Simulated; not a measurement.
# Photoemission of C(111) with Li, part 2 of 2

What would XPS and angle-resolved spectra of C(111) with Li look like?

DFT, PBE, plane-wave PAW, default files, scalar-relativistic.

So far: Set-up; Relaxation; Bands by layer.

### Step 3. Bands by layer (continued)

Sums over each group's atoms; left-over states aren't shared out by site. Site centres, by row:

```csv
group,element,shell,occupied states,centre of occupied part (eV),centre up to the window's top (eV)
adsorbate,Li,2s,2.868,-1.432,0.4836
layer 1,C,2s,4.116,-11.44,-10.53
layer 1,C,2p,12.83,-5.173,-4.263
layer 2,C,2s,3.774,-13.22,-12.08
layer 2,C,2p,12.15,-7.127,-6.561
layer 3,C,2s,3.888,-13.25,-11.28
layer 3,C,2p,11.93,-7.428,-6.179
middle,C,2s,3.788,-13.8,-11.84
middle,C,2p,12.17,-7.684,-6.748
other layers,C,2s,7.721,-13.82,-11.1
other layers,C,2p,24.62,-7.538,-6.316
other layers,H,1s,3.397,-8.031,-3.907
```

Window up to 6.4 eV. Shell moments, by row:

```csv
element,shell,occupied states an atom,centre of occupied part (eV),rms width of occupied part (eV),centre up to the window's top (eV),rms width up to the window's top (eV)
Li,2s,0.7171,-1.432,3.139,0.4836,3.154
C,2s,0.9703,-13.2,4.554,-11.31,7.053
C,2p,3.071,-7.065,4.403,-6.03,5.346
H,1s,0.8492,-8.031,3.987,-3.907,6.727
Li,2p*,0.1467,-3.849,4.103,4.336,2.269
```

Shapes are the site's partial DOS without matrix elements, which overweights lines from ligand s bands. Emission peaks, by row:

```csv
line,energy (eV),height (%)
C K,-10.27,39.88
C K,-7.666,60.32
C K,-6.516,67.41
C K,-6.116,67.64
C K,-5.266,78.44
C K,-4.016,100
C K,-3.066,45.64
C K,-0.06626,68.22
"C K, E along x",-8.666,38.72
"C K, E along x",-7.666,55.25
"C K, E along x",-6.566,74.32
"C K, E along x",-6.166,61.51
"C K, E along x",-5.266,87.88
"C K, E along x",-4.016,77.63
"C K, E along x",-3.066,61.45
"C K, E along x",-2.416,38.94
"C K, E along y",-8.666,38.72
"C K, E along y",-7.666,55.25
"C K, E along y",-6.566,74.32
"C K, E along y",-6.166,61.51
"C K, E along y",-5.266,87.88
"C K, E along y",-4.016,77.63
"C K, E along y",-3.066,61.45
"C K, E along y",-2.416,38.94
"C K, E along z",-10.77,36.76
"C K, E along z",-10.27,44.66
"C K, E along z",-7.666,70.47
"C K, E along z",-7.366,77.28
"C K, E along z",-5.966,91.2
"C K, E along z",-5.266,59.56
"C K, E along z",-3.966,145.2
"C K, E along z",-0.06626,190.1
```

The spectra weight each projected shell by its atomic cross section (Dirac–Hartree–Slater) and angular factor, for linear light with the analyser at 0° from the polarisation. Broadening, on top of any smearing of the DOS itself: a Gaussian of 0.1 eV and a Lorentzian of 0.2 eV plus 0 times the binding energy (full widths), Fermi edge at 300 K. Each atom is damped by exp[−depth/(λ cos θ)], θ = 45° from the normal, λ from the universal curve. Curves are cut 10 eV under the photon energy, above any shell that the free atom's threshold puts out of reach, or at the lower edge of the window: 11.2 eV at 21.2 eV, 22.7 eV at 60 eV, 22.7 eV at 600 eV, 22.7 eV at 1486.7 eV and 22.7 eV at 5950 eV. A star in tables and legends marks shells that hold the states left over by the projection (0.6 % of the filled ones), a stand-in for orbitals that the files don't project on. Dipole terms alone, which is rough above 3 keV; no background, satellites or final-state effects.

Share of each shell in the spectrum's area (%), by photon energy:

```csv
shell,21.2 eV,60 eV,600 eV,1486.7 eV,5950 eV
Li 2s,1.7,2.1,0.8,0.6,0.4
C 2s,3.1,29.7,87.6,95.2,98.7
C 2p,92.6,67.8,11.4,4.2,0.9
H 1s,2.6,0.4,0.2,0.1,0.1
```

Regions along c: top from 12.5 to 18.8 Å, middle from 9.2 to 12.5 Å, bottom from 3.0 to 9.2 Å. The top region's edge passes close to a layer, so the weights are only a guide.

States with weight above 0.08 nearest the zero at K of the zone, within the window kept, -7.8 to 2.8 eV (levels that the program groups as degenerate share a row):

```csv
E (eV),"weight, total","weight, top","weight, middle","weight, bottom"
-5.77,1.00,0.01,0.13,0.86
-5.47,1.00,0.06,0.56,0.39
-4.61,1.00,0.27,0.68,0.05
-0.05,1.00,0.69,0.30,0.01
```

States with weight above 0.08 nearest the zero at Γ of the zone, within the window kept, -7.8 to 2.8 eV (levels that the program groups as degenerate share a row):

```csv
E (eV),"weight, total","weight, top","weight, middle","weight, bottom"
-4.24,1.00,0.21,0.38,0.41
-2.52,2.00,0.07,1.29,0.64
-1.48,2.00,0.42,0.69,0.89
-1.47,1.00,0.91,0.06,0.04
-0.61,2.00,0.43,1.13,0.44
0.40,1.00,0.45,0.35,0.20
2.13,1.00,0.05,0.06,0.78
```

States with weight above 0.08 nearest the zero at M of the zone, within the window kept, -7.8 to 2.8 eV (levels that the program groups as degenerate share a row):

```csv
E (eV),"weight, total","weight, top","weight, middle","weight, bottom"
-7.20,1.00,0.03,0.33,0.64
-6.22,1.00,0.18,0.47,0.34
-5.92,1.00,0.05,0.65,0.31
-4.66,1.00,0.23,0.32,0.45
-4.17,1.00,0.15,0.49,0.36
-3.54,1.00,0.19,0.58,0.23
-0.05,1.00,0.64,0.34,0.02
1.85,1.00,0.95,0.05,0.00
```

The largest force component on a free atom is 0.012 eV/Å, so the atoms are at rest for these settings too.

### Step 4. Core holes

Core levels are what XPS measures. Each chosen atom gets a core hole in a self-consistent pass of its own.

input.yaml

```yaml
crystal:
  lattice:
    - [5.044499777, 0.0, 0.0]
    - [2.5222498885, 4.3686649563, 0.0]
    - [0.0, 0.0, 21.7336689229]
  atoms:
    - { symbol: Li, position: [0.0, 0.0, 0.6813014932] }
    - { symbol: Li, position: [0.5, 0.0, 0.6813014932] }
    - { symbol: Li, position: [0.0, 0.5, 0.6813014932] }
    - { symbol: Li_h, position: [0.5, 0.5, 0.6813014932] }
    - { symbol: C_h, position: [0.0, 0.0, 0.5838869669] }
    - { symbol: C, position: [0.5, 0.0, 0.5838869669] }
    - { symbol: C, position: [0.0, 0.5, 0.5838869669] }
    - { symbol: C_h, position: [0.5, 0.5, 0.5838869669] }
    - { symbol: C_h, position: [0.8333333333, 0.3333333333, 0.5661700541] }
    - { symbol: C, position: [0.3333333333, 0.3333333333, 0.5661700541] }
    - { symbol: C, position: [0.8333333333, 0.8333333333, 0.5661700541] }
    - { symbol: C, position: [0.3333333333, 0.8333333333, 0.5661700541] }
    - { symbol: C, position: [0.8333333333, 0.3333333333, 0.4909581224] }
    - { symbol: C, position: [0.3333333333, 0.3333333333, 0.4909581224] }
    - { symbol: C, position: [0.8333333333, 0.8333333333, 0.4909581224] }
    - { symbol: C, position: [0.3333333333, 0.8333333333, 0.4909581224] }
    - { symbol: C_h, position: [0.1666666667, 0.1666666667, 0.4684519476] }
    - { symbol: C, position: [0.6666666667, 0.1666666667, 0.4684519476] }
    - { symbol: C, position: [0.1666666667, 0.6666666667, 0.4684519476] }
    - { symbol: C, position: [0.6666666667, 0.6666666667, 0.4684519476] }
    - { symbol: C, position: [0.1666666667, 0.1666666667, 0.396842895] }
    - { symbol: C, position: [0.6666666667, 0.1666666667, 0.396842895] }
    - { symbol: C, position: [0.1666666667, 0.6666666667, 0.396842895] }
    - { symbol: C, position: [0.6666666667, 0.6666666667, 0.396842895] }
    - { symbol: C, position: [0.0, 0.0, 0.373153747] }
    - { symbol: C, position: [0.5, 0.0, 0.373153747] }
    - { symbol: C, position: [0.0, 0.5, 0.373153747] }
    - { symbol: C, position: [0.5, 0.5, 0.373153747] }
    - { symbol: H, position: [0.0, 0.0, 0.322080916] }
    - { symbol: H, position: [0.5, 0.0, 0.322080916] }
    - { symbol: H, position: [0.0, 0.5, 0.322080916] }
    - { symbol: H, position: [0.5, 0.5, 0.322080916] }
kpoints:
  mp_grid: { grid: [6, 6, 1] }
scf:
  occupations: { method: fermi_dirac, width: 0.02 }
  n_extra_bands: 23
hamiltonian:
  xc: pbe
  pseudopotentials: { kind: paw }
output:
  forces: true
  write_potential: true
  volumetric_format: []
  core_levels:
    shells: { Li_h: "1s", C_h: "1s" }
    counted_from: conduction_bottom
    add_spin: always
efield:
  axis: 3
  dipole_correction: true
```

The run is started by

```sh
dft run input.yaml --threads 4 --pin off --max-ram 11264MiB --backend cpu --events-out ev --progress --plain --runs-dir out
```

Wall time 0.07 s (4 threads of Arm Neoverse V1, shared host); peak memory 0.095 GiB.

The input was rejected at the start.

The program's message: “Error: pseudopotential record <dir> output.core_levels.shells: no 1s core hole can be made of this Li record: its frozen core holds no 1s shell, nor is that a full one between the 1s and the outermost …”

### Step 5. Outcome

```
ionisation potential          : 4.14 eV (upper face; lower face 2.79 eV)
electron affinity (Kohn–Sham) : 3.74 eV (slab's lowest empty level against the upper vacuum)
```

**Reading.** The valence top of C(111) with Li lies 4.14 eV (upper face; lower face 2.79 eV) below the vacuum and the lowest empty level 3.74 eV below the vacuum of the upper face. These regions are too coarse for a count of the upper face's surface states. The upper face's value lies 1.35 eV above that of the hydrogen-covered lower face; the difference is the dipole step of the groups. A full set of core levels wasn't obtained: the run with holes failed. At 21.2 eV the valence spectrum has its highest listed peaks within 10.8 eV at 0.1 eV (C 2p), 4.0 eV (C 2p), 5.3 eV (C 2p), 6.1 eV (C 2p) and 6.5 eV (C 2p). At 1486.7 eV the valence spectrum has its highest listed peaks within 22.2 eV at 10.3 eV (C 2s), 11.3 eV (C 2s), 15.0 eV (C 2s), 15.9 eV (C 2s) and 16.4 eV (C 2s). The shell named is the one with most of the intensity, cross sections included, not always the one with most states there. The slab's own atoms span 4.6 Å, so bulk bands appear as a few quantum-well levels, and states of the two faces can mix. The program warns of density or levels in the vacuum in some of these runs, so vacuum levels and energy differences can be a little off. The affinity uses the Kohn–Sham gap, which is too small, so the true affinity is lower and the true ionisation potential usually higher.

[Logs are printed without paths, hosts, clocks, repeated set-up lines and the standing remarks that a program may print on its own settings, such as how far it seeks lower states.]

[Hosts, paths, dates, database ids (printed as entryN), source tags and the programs' standing remarks are cut or masked in the printed files.]

[Maps of the electrostatic potential energy from the program leave out the sawtooth potential of an applied field or a dipole correction, so their vacuum need not be flat; work functions include it.]
